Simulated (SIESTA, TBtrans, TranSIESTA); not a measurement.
# Green-function transport: 5 layers of Al in Cu(100), on the host's in-plane sites (partly relaxed at zero bias, lead layers held), part 3 of 4

Which level of theory is enough for the transmission of 5 layers of Al in Cu(100), on the host's in-plane sites (partly relaxed at zero bias, lead layers held)? The current runs along the third cell vector; the first and last atoms are layers of the leads.

SIESTA 5.4.2, TranSIESTA 5.4.2 and TBtrans 5.4.2; PBE, numerical atomic orbitals (DZP), PseudoDojo norm-conserving files converted to PSML; periodic bulk run (the session's first sound run).

So far. Step 4 (Self-consistent junction, 0 V): The cycle met its tolerances with 110 electrons missing, so this case is not a sound solution and its transmission is not used. The charge balance is the check that shows it. Step 5 (The junction at zero bias, case periodic cell): Counted from each run's Fermi level, the end layer's on-site energies lie 0.11 eV from those of the bulk electrode, a step that scatters a little. The largest force on an atom between the electrode layers is 0.85 eV/Å.

In doubt: a PseudoDojo file used here is known to give poor structures and forces (steps 6, 7, 8), which bears on pressures, cells, forces and phonons.

## 6. T(E) at 0 V

This step: PBE, numerical atomic orbitals (DZP), PseudoDojo norm-conserving files converted to PSML; Hamiltonian of the periodic cell between leads' self-energies (TBtrans 5.4.2).

T(E) comes from the Green function of the saved Hamiltonian with both leads attached, energy by energy.

Input file TBT.fdf:

```
TS.Voltage 0 eV
TBT.HS DEV.TSHS
%block TBT.k
  20 0 0 0.0
  0 20 0 0.0
  0 0 1 0.0
%endblock TBT.k
%block TBT.Contour.line
  from -0.62 eV to 0.62 eV
  delta 0.04 eV
  method mid-rule
%endblock TBT.Contour.line
TBT.T.Bulk true
TBT.DOS.Gf true
TBT.T.Eig 0
TBT.Elecs.Eta 0.0001 eV
%include DEV.fdf
```

Started as:

```bash
$ OMP_NUM_THREADS=1 mpirun -n 4 tbtrans TBT.fdf > periodic.tbt0.out
```

Output:

```text
[set-up: chosen lines alone; mixer, timer, moment and ruler lines and repeats of a warning are left out throughout]
                           *  WELCOME TO TBtrans  *
reinit: Reading from file TBT.fdf
reinit: System Label: DEV
tbt: Number of transport k-points = 202
tbt: Electronic temperature (reference)             =  300.0000 K
tbt: No applied bias
tbt:           >> Electrodes <<
tbt: >> Left
tbt:   Chemical shift                               =    0.000000 eV
tbt:   Electronic temperature                       =  300.000000 K
tbt:   Electrode self-energy imaginary Eta          =  0.1000E-03 eV
tbt: >> Right
tbt:   Chemical shift                               =    0.000000 eV
tbt:   Electronic temperature                       =  300.000000 K
tbt:   Electrode self-energy imaginary Eta          =  0.1000E-03 eV
ts:              >> TBtrans contour <<
 Left principal cell is perfect!
 Right principal cell is perfect!
Region (10): [A]-device
  [ 5 -- 14 ]
  [ 1 -- 4 ]
  [ 5 -- 8 ]
  [ 15 -- 18 ]
  [ 11 -- 14 ]
Region (3): [TRI] device region
tbt: [memory] sum of electrode and sparse: 7.518 MB
tbt: Estimated file size of DEV.TBT.nc: 7.537 MB
[...]
Currents (ensure entire Fermi function window):
Left -> Right, V [V] / I [A]:  0.00000     V /  0.00000     A
Left -> Right, V [V] / P [W]:  0.00000     V /  0.00000     W
```

Run time: 71 s. Hardware: 4 MPI ranks of Arm Neoverse V2, shared host; peak memory 0.19 GiB.

This step gave:

| Item | Value |
| --- | --- |
| transmission at the Fermi level | 0.4934 |
| open channels of the lead | 0.8922 |
| conductance | 0.4885 G₀ |
| conductance per area | 5.71e14 S/m² |

One spin. The transmission by energy, zero at the Fermi level:

| energy (eV) | transmission |
| --- | --- |
| -0.600 | 0.506 |
| -0.560 | 0.521 |
| -0.520 | 0.531 |
| -0.480 | 0.553 |
| -0.440 | 0.548 |
| -0.400 | 0.534 |
| -0.360 | 0.525 |
| -0.320 | 0.529 |
| -0.280 | 0.511 |
| -0.240 | 0.496 |
| -0.200 | 0.479 |
| -0.160 | 0.467 |
| -0.120 | 0.456 |
| -0.080 | 0.479 |
| -0.040 | 0.484 |
| 0.000 | 0.493 |
| 0.040 | 0.488 |
| 0.080 | 0.495 |
| 0.120 | 0.494 |
| 0.160 | 0.482 |
| 0.200 | 0.475 |
| 0.240 | 0.478 |
| 0.280 | 0.486 |
| 0.320 | 0.472 |
| 0.360 | 0.480 |
| 0.400 | 0.472 |
| 0.440 | 0.466 |
| 0.480 | 0.493 |
| 0.520 | 0.497 |
| 0.560 | 0.475 |
| 0.600 | 0.490 |

At the mean Fermi level; k in fractions of b1, b2. Transmission by k, the first 40 of 202 rows:

| k1 | k2 | weight | t |
| --- | --- | --- | --- |
| -0.45 | 0 | 0.005 | 0.1108 |
| -0.4 | 0 | 0.005 | 0.5103 |
| -0.35 | 0 | 0.005 | 0.7133 |
| -0.3 | 0 | 0.005 | 0.008216 |
| -0.25 | 0 | 0.005 | 0.6421 |
| -0.2 | 0 | 0.005 | 0.5727 |
| -0.15 | 0 | 0.005 | 0.4265 |
| -0.1 | 0 | 0.005 | 0.2545 |
| -0.05 | 0 | 0.005 | 0.1562 |
| 0 | 0 | 0.0025 | 0.1287 |
| 0.5 | 0 | 0.0025 | 2.19e-11 |
| -0.45 | 0.05 | 0.005 | 0.1254 |
| -0.4 | 0.05 | 0.005 | 0.5531 |
| -0.35 | 0.05 | 0.005 | 0.8236 |
| -0.3 | 0.05 | 0.005 | 5.87e-4 |
| -0.25 | 0.05 | 0.005 | 0.6424 |
| -0.2 | 0.05 | 0.005 | 0.5868 |
| -0.15 | 0.05 | 0.005 | 0.4612 |
| -0.1 | 0.05 | 0.005 | 0.2917 |
| -0.05 | 0.05 | 0.005 | 0.1873 |
| 0 | 0.05 | 0.005 | 0.1562 |
| 0.05 | 0.05 | 0.005 | 0.1873 |
| 0.1 | 0.05 | 0.005 | 0.2917 |
| 0.15 | 0.05 | 0.005 | 0.4612 |
| 0.2 | 0.05 | 0.005 | 0.5868 |
| 0.25 | 0.05 | 0.005 | 0.6424 |
| 0.3 | 0.05 | 0.005 | 5.87e-4 |
| 0.35 | 0.05 | 0.005 | 0.8236 |
| 0.4 | 0.05 | 0.005 | 0.5531 |
| 0.45 | 0.05 | 0.005 | 0.1254 |
| 0.5 | 0.05 | 0.005 | 4.48e-11 |
| -0.45 | 0.1 | 0.005 | 0.2882 |
| -0.4 | 0.1 | 0.005 | 0.4612 |
| -0.35 | 0.1 | 0.005 | 0.9463 |
| -0.3 | 0.1 | 0.005 | 0.1571 |
| -0.25 | 0.1 | 0.005 | 0.6396 |
| -0.2 | 0.1 | 0.005 | 0.6072 |
| -0.15 | 0.1 | 0.005 | 0.5437 |
| -0.1 | 0.1 | 0.005 | 0.4036 |
| -0.05 | 0.1 | 0.005 | 0.2917 |

Mulliken DOS an atom, one spin over height of the atomic layer and energy from the Fermi level.

Ten even steps from '_' (0.02 states/eV) to '@' (0.96 states/eV), each cell a mean:
```
--____..__....____##
--__..........____##
--__::::**::::....##
::____..__..______##
::________..______##
::__::--::--::____##
::________________##
::____..__..______%%
::__............__%%
--__..........____@@
--__..........____%%
--________________##
**__....__....____**
--__++%%==**==..__++
--__::--::--::____++
--__..........__..**
--__..............**
--__............__%%
--__..........____@@
::__..........____@@
::__....__....____@@
::____..__..______%%
```
Columns: height of the atomic layer (Å) from 8.53 to 27.9 (not evenly spaced); rows upwards: energy from the Fermi level (eV) from -0.6 to 0.6.

One spin. Open channels of the lead against energy, zero at the Fermi level:

| energy (eV) | open channels of the lead |
| --- | --- |
| -0.600 | 0.832 |
| -0.560 | 0.852 |
| -0.520 | 0.852 |
| -0.480 | 0.862 |
| -0.440 | 0.862 |
| -0.400 | 0.882 |
| -0.360 | 0.882 |
| -0.320 | 0.882 |
| -0.280 | 0.882 |
| -0.240 | 0.882 |
| -0.200 | 0.852 |
| -0.160 | 0.852 |
| -0.120 | 0.892 |
| -0.080 | 0.892 |
| -0.040 | 0.912 |
| 0.000 | 0.892 |
| 0.040 | 0.892 |
| 0.080 | 0.892 |
| 0.120 | 0.912 |
| 0.160 | 0.912 |
| 0.200 | 0.912 |
| 0.240 | 0.912 |
| 0.280 | 0.932 |
| 0.320 | 0.952 |
| 0.360 | 0.952 |
| 0.400 | 0.952 |
| 0.440 | 0.952 |
| 0.480 | 0.952 |
| 0.520 | 0.952 |
| 0.560 | 0.972 |
| 0.600 | 0.972 |

One spin; device region. Density of states, device against energy, zero at the Fermi level; read off at these points:

| energy (eV) | density of states, device (states/eV) |
| --- | --- |
| -0.600 | 1.89 |
| -0.560 | 2.07 |
| -0.480 | 2.29 |
| -0.440 | 2.39 |
| -0.360 | 2.37 |
| -0.320 | 2.36 |
| -0.240 | 1.99 |
| -0.200 | 1.68 |
| -0.160 | 5.68 |
| -0.080 | 2.19 |
| -0.040 | 1.77 |
| 0.000 | 1.91 |
| 0.040 | 2.27 |
| 0.080 | 2.17 |
| 0.120 | 2.30 |
| 0.160 | 2.18 |
| 0.200 | 1.76 |
| 0.240 | 1.69 |
| 0.320 | 3.29 |
| 0.360 | 1.66 |
| 0.440 | 1.84 |
| 0.480 | 3.32 |
| 0.560 | 2.18 |
| 0.600 | 1.75 |

The conductance is 0.489 G0. The layers next to the electrodes carry up to 7.5 times the density of states of their neighbours, as a mean over the energy window, which a clean join to the bulk electrodes would not give, so these densities of states aren't the junction's own. In two junctions of this kind that were run again with their own Hamiltonian in the electrode layers, the excess vanished and the conductance moved by 4 and 5 % (one of them with a smaller broadening too); single k-points can move more. By hand: With G0 = 2e²/h = 77.48 µS, G = 0.489 × 77.48 µS = 37.8 µS, a resistance of 26.4 kΩ a cell. Per area that is a resistance of 0.00175 Ω µm², or 0.797 fΩ m² once the contact resistance of the lead's 0.8969 channels (thermal mean) is taken off.

## 7. The junction at zero bias, case basis SZP, periodic cell

This step: PBE, numerical atomic orbitals (SZP), PseudoDojo norm-conserving files converted to PSML; periodic run of the junction (SIESTA 5.4.2).

Changed here: basis SZP, periodic cell. A smaller basis is cheaper as a rule and a larger one more complete; the conductance shows what that is worth. The electrode was run again at this level first.

Input file DEV.fdf:

```
SystemLabel DEV
NumberOfAtoms 18
NumberOfSpecies 2
%block ChemicalSpeciesLabel
  1 29 Cu
  2 13 Al
%endblock ChemicalSpeciesLabel
LatticeConstant 1.0 Ang
%block LatticeVectors
  2.573869 0.000000 0.000000
  0.000000 2.573869 0.000000
  0.000000 0.000000 36.101746
%endblock LatticeVectors
AtomicCoordinatesFormat Ang
%block AtomicCoordinatesAndAtomicSpecies
  0.000000 0.000000 0.910000 1
  1.286934 1.286934 2.730000 1
  0.000000 0.000000 4.550000 1
  1.286934 1.286934 6.370000 1
  0.000000 0.000000 8.529246 1
  1.286935 1.286935 10.499412 1
  -0.000001 -0.000001 12.262259 2
  1.286934 1.286934 14.489796 2
  0.000000 0.000000 17.141579 2
  1.286934 1.286934 19.791307 2
  -0.000001 -0.000001 22.022014 2
  1.286936 1.286936 23.783701 1
  0.000000 0.000000 25.768392 1
  1.286936 1.286936 27.879022 1
  0.000000 0.000000 29.731746 1
  1.286934 1.286934 31.551746 1
  0.000000 0.000000 33.371746 1
  1.286934 1.286934 35.191746 1
%endblock AtomicCoordinatesAndAtomicSpecies
XC.Functional GGA
XC.Authors PBE
PAO.BasisSize SZP
PAO.EnergyShift 0.01 Ry
PAO.SplitNorm 0.15
Mesh.Cutoff 300 Ry
ElectronicTemperature 300 K
Spin non-polarized
MaxSCFIterations 200
SCF.MustConverge true
SCF.DM.Tolerance 0.0001
SCF.H.Tolerance 0.001 eV
SCF.Mixer.Method Pulay
SCF.Mixer.Weight 0.05
SCF.Mixer.History 10
WriteMullikenPop 1
%block kgrid.MonkhorstPack
  10 0 0 0.0
  0 10 0 0.0
  0 0 2 0.0
%endblock kgrid.MonkhorstPack
%block TS.Elecs
  Left
  Right
%endblock TS.Elecs
%block TS.Elec.Left
  HS ELEC.TSHS
  DM-init bulk
  chemical-potential Left
  semi-inf-direction -A3
  electrode-position 1
  bulk true
  Eta 0.0001 eV
  Out-of-core true
  tbt.Out-of-core false
%endblock TS.Elec.Left
%block TS.Elec.Right
  HS ELEC.TSHS
  DM-init bulk
  chemical-potential Right
  semi-inf-direction +A3
  electrode-position end -1
  bulk true
  Eta 0.0001 eV
  Out-of-core true
  tbt.Out-of-core false
%endblock TS.Elec.Right
%block TS.ChemPots
  Left
  Right
%endblock TS.ChemPots
%block TS.ChemPot.Left
  mu V/2
  contour.eq
    begin
      C-Left
      T-Left
    end
%endblock TS.ChemPot.Left
%block TS.Contour.C-Left
  part circle
  from -130.0 eV + V/2 to -10 kT + V/2
  points 40
  method g-legendre
%endblock TS.Contour.C-Left
%block TS.Contour.T-Left
  part tail
  from prev to inf
  points 10
  method g-fermi
%endblock TS.Contour.T-Left
%block TS.ChemPot.Right
  mu -V/2
  contour.eq
    begin
      C-Right
      T-Right
    end
%endblock TS.ChemPot.Right
%block TS.Contour.C-Right
  part circle
  from -130.0 eV - V/2 to -10 kT - V/2
  points 40
  method g-legendre
%endblock TS.Contour.C-Right
%block TS.Contour.T-Right
  part tail
  from prev to inf
  points 10
  method g-fermi
%endblock TS.Contour.T-Right
TS.Elecs.Neglect.Principal true
TS.Contours.Eq.Pole 2.5 eV
%block TS.Contours.nEq
  neq
%endblock TS.Contours.nEq
%block TS.Contour.nEq.neq
  part line
  from -|V|/2 - 5 kT to |V|/2 + 5 kT
  delta 0.02 eV
  method mid-rule
%endblock TS.Contour.nEq.neq
Diag.ParallelOverK true
SaveElectrostaticPotential true
DM.UseSaveDM true
SolutionMethod diagon
TS.HS.Save true
```

Started as:

```bash
$ OMP_NUM_THREADS=1 mpirun -n 4 siesta DEV.fdf > szp.scf0.out
```

Output:

```text
[...]
initatomlists: Number of atoms, orbitals, and projectors:     18   214   324
siesta: k-grid: Number of k-points = 116
Attempting to read DM from file... Failed...
InitMesh: MESH = 30 x 30 x 384 = 345600
[...]
iscf     Eharris(eV)        E_KS(eV)     FreeEng(eV)     dDmax    Ef(eV) dHmax(eV)
[...]
scf:   45   -67366.106319   -67366.106319   -67366.119782  0.000027 -2.395521  0.003068
   scf:   46   -67366.106310   -67366.106315   -67366.119783  0.000051 -2.395782  0.001582
   scf:   47   -67366.106311   -67366.106313   -67366.119783  0.000023 -2.395826  0.001008
   scf:   48   -67366.106313   -67366.106313   -67366.119783  0.000012 -2.395823  0.000809
[...]
SCF Convergence by DM+H criterion
max |DM_out - DM_in|         :     0.0000124249
max |H_out - H_in|      (eV) :     0.0008088688
SCF cycle converged after 48 iterations
siesta:         Total =  -67366.106313
siesta:         Fermi =      -2.395823
Job completed
```

It took 1.7 min on 4 MPI ranks; peak memory 0.96 GiB.

Counted from each run's Fermi level, the end layer's on-site energies lie 0.14 eV from those of the bulk electrode, a step that scatters a little. The largest force on an atom between the electrode layers is 1.3 eV/Å.

## 8. Transmission at zero bias

This step: PBE, numerical atomic orbitals (SZP), PseudoDojo norm-conserving files converted to PSML; Hamiltonian of the periodic cell between leads' self-energies (TBtrans 5.4.2).

TBT.fdf is that of step 6.

Started as:

```bash
$ OMP_NUM_THREADS=1 mpirun -n 4 tbtrans TBT.fdf > szp.tbt0.out
```

Output:

```text
[set-up: chosen lines alone; mixer, timer, moment and ruler lines and repeats of a warning are left out throughout]
                           *  WELCOME TO TBtrans  *
reinit: Reading from file TBT.fdf
reinit: System Label: DEV
tbt: Number of transport k-points = 202
tbt: Electronic temperature (reference)             =  300.0000 K
tbt: No applied bias
tbt:           >> Electrodes <<
tbt: >> Left
tbt:   Chemical shift                               =    0.000000 eV
tbt:   Electronic temperature                       =  300.000000 K
[...]
tbt:   Electronic temperature                       =  300.000000 K
tbt:   Electrode self-energy imaginary Eta          =  0.1000E-03 eV
ts:              >> TBtrans contour <<
 Left principal cell is perfect!
 Right principal cell is perfect!
Region (10): [A]-device
  [ 5 -- 14 ]
  [ 1 -- 4 ]
  [ 5 -- 8 ]
  [ 15 -- 18 ]
  [ 11 -- 14 ]
Region (3): [TRI] device region
tbt: [memory] sum of electrode and sparse: 4.734 MB
tbt: Estimated file size of DEV.TBT.nc: 5.195 MB
[...]
Currents (ensure entire Fermi function window):
Left -> Right, V [V] / I [A]:  0.00000     V /  0.00000     A
Left -> Right, V [V] / P [W]:  0.00000     V /  0.00000     W
```

Run time: 27 s. Hardware: 4 MPI ranks; peak memory 0.2 GiB.

One spin. Transmission against energy, zero at the Fermi level:

| energy (eV) | transmission |
| --- | --- |
| -0.600 | 0.405 |
| -0.560 | 0.404 |
| -0.520 | 0.403 |
| -0.480 | 0.416 |
| -0.440 | 0.417 |
| -0.400 | 0.423 |
| -0.360 | 0.430 |
| -0.320 | 0.421 |
| -0.280 | 0.401 |
| -0.240 | 0.411 |
| -0.200 | 0.409 |
| -0.160 | 0.407 |
| -0.120 | 0.420 |
| -0.080 | 0.406 |
| -0.040 | 0.402 |
| 0.000 | 0.397 |
| 0.040 | 0.391 |
| 0.080 | 0.382 |
| 0.120 | 0.387 |
| 0.160 | 0.399 |
| 0.200 | 0.385 |
| 0.240 | 0.382 |
| 0.280 | 0.379 |
| 0.320 | 0.355 |
| 0.360 | 0.365 |
| 0.400 | 0.352 |
| 0.440 | 0.349 |
| 0.480 | 0.350 |
| 0.520 | 0.362 |
| 0.560 | 0.359 |
| 0.600 | 0.371 |

The conductance is 0.396 G0, 19 % under that of the case periodic cell. The layers next to the electrodes carry up to 5.1 times the density of states of their neighbours, as a mean over the energy window, which a clean join to the bulk electrodes would not give, so these densities of states aren't the junction's own. In two junctions of this kind that were run again with their own Hamiltonian in the electrode layers, the excess vanished and the conductance moved by 4 and 5 % (one of them with a smaller broadening too); single k-points can move more. Per area that is a resistance of 0.00216 Ω µm², or 1.21 fΩ m² once the contact resistance of the lead's 0.9071 channels (thermal mean) is taken off.

## 9. The junction at zero bias, case functional LDA, periodic cell

This step: LDA, numerical atomic orbitals (DZP), PseudoDojo norm-conserving files converted to PSML; periodic run of the junction (SIESTA 5.4.2).

Changed here: functional LDA, periodic cell. The functional moves the levels of the channel against the Fermi level. The electrode was run again at this level first.

Edit DEV.fdf of step 7 so:

```diff
@@ -34,5 +34,5 @@
 %endblock AtomicCoordinatesAndAtomicSpecies
-XC.Functional GGA
-XC.Authors PBE
-PAO.BasisSize SZP
+XC.Functional LDA
+XC.Authors PW92
+PAO.BasisSize DZP
 PAO.EnergyShift 0.01 Ry
```

Started as:

```bash
$ OMP_NUM_THREADS=1 mpirun -n 4 siesta DEV.fdf > lda.scf0.out
```

Output:

```text
[...]
initatomlists: Number of atoms, orbitals, and projectors:     18   312   324
siesta: k-grid: Number of k-points = 116
Attempting to read DM from file... Failed...
InitMesh: MESH = 30 x 30 x 384 = 345600
[...]
iscf     Eharris(eV)        E_KS(eV)     FreeEng(eV)     dDmax    Ef(eV) dHmax(eV)
[...]
scf:   36   -67324.587719   -67324.587716   -67324.602216  0.000048 -2.672526  0.002495
   scf:   37   -67324.587727   -67324.587722   -67324.602218  0.000116 -2.672583  0.001607
   scf:   38   -67324.587724   -67324.587723   -67324.602218  0.000040 -2.672566  0.001183
   scf:   39   -67324.587723   -67324.587723   -67324.602218  0.000035 -2.672611  0.000883
[...]
SCF Convergence by DM+H criterion
max |DM_out - DM_in|         :     0.0000351479
max |H_out - H_in|      (eV) :     0.0008833516
SCF cycle converged after 39 iterations
siesta:         Total =  -67324.587723
siesta:         Fermi =      -2.672611
Job completed
```

Run time: 2.8 min. Hardware: 4 MPI ranks; peak memory 1.1 GiB.

Counted from each run's Fermi level, the end layer's on-site energies lie 0.11 eV from those of the bulk electrode, a step that scatters a little. The largest force on an atom between the electrode layers is 0.84 eV/Å.

## 10. Transmission at zero bias

This step: LDA, numerical atomic orbitals (DZP), PseudoDojo norm-conserving files converted to PSML; Hamiltonian of the periodic cell between leads' self-energies (TBtrans 5.4.2).

TBT.fdf is that of step 8.

Started as:

```bash
$ OMP_NUM_THREADS=1 mpirun -n 4 tbtrans TBT.fdf > lda.tbt0.out
```

Output:

```text
[set-up: chosen lines alone; mixer, timer, moment and ruler lines and repeats of a warning are left out throughout]
                           *  WELCOME TO TBtrans  *
reinit: Reading from file TBT.fdf
reinit: System Label: DEV
tbt: Number of transport k-points = 202
tbt: Electronic temperature (reference)             =  300.0000 K
tbt: No applied bias
tbt:           >> Electrodes <<
tbt: >> Left
tbt:   Chemical shift                               =    0.000000 eV
tbt:   Electronic temperature                       =  300.000000 K
[...]
tbt:   Electronic temperature                       =  300.000000 K
tbt:   Electrode self-energy imaginary Eta          =  0.1000E-03 eV
ts:              >> TBtrans contour <<
 Left principal cell is perfect!
 Right principal cell is perfect!
Region (10): [A]-device
  [ 5 -- 14 ]
  [ 1 -- 4 ]
  [ 5 -- 8 ]
  [ 15 -- 18 ]
  [ 11 -- 14 ]
Region (3): [TRI] device region
tbt: [memory] sum of electrode and sparse: 7.548 MB
tbt: Estimated file size of DEV.TBT.nc: 7.537 MB
[...]
Currents (ensure entire Fermi function window):
Left -> Right, V [V] / I [A]:  0.00000     V /  0.00000     A
Left -> Right, V [V] / P [W]:  0.00000     V /  0.00000     W
```

Wall time 71 s (4 MPI ranks); peak memory 0.22 GiB.

One spin. Table of transmission by energy, zero at the Fermi level:

energy (eV), transmission and a bar from the least value:
```
   -0.600      0.486 #####
   -0.560      0.502 ############
   -0.480      0.539 ###########################
   -0.440      0.546 ##############################
   -0.360      0.537 ##########################
   -0.320      0.545 #############################
   -0.240      0.512 ################
   -0.200      0.499 ###########
   -0.160      0.491 #######
   -0.080      0.485 #####
   -0.040      0.486 #####
    0.000      0.490 #######
    0.040      0.480 ##
    0.080      0.480 ###
    0.160      0.484 ####
    0.200      0.474 
    0.240      0.474 
    0.320      0.484 ####
    0.360      0.480 ###
    0.440      0.474 
    0.480      0.498 ##########
    0.560      0.498 ##########
    0.600      0.508 ##############
```

The conductance is 0.485 G0, 0.66 % under that of the case periodic cell. The layers next to the electrodes carry up to 12 times the density of states of their neighbours, as a mean over the energy window, which a clean join to the bulk electrodes would not give, so these densities of states aren't the junction's own. In two junctions of this kind that were run again with their own Hamiltonian in the electrode layers, the excess vanished and the conductance moved by 4 and 5 % (one of them with a smaller broadening too); single k-points can move more. Per area that is a resistance of 0.00176 Ω µm², or 0.809 fΩ m² once the contact resistance of the lead's 0.8971 channels (thermal mean) is taken off.

[end of part 3 of 4]

[Logs are printed without paths, hosts, clocks, repeated set-up lines and the standing remarks that a program may print on its own settings, such as how far it seeks lower states.]

[Hosts, paths, dates, database ids (printed as entryN), source tags and the programs' standing remarks are cut or masked in the printed files.]

[The hand estimate by Mott's formula is printed only where it lies within 25 % of the full integral.]
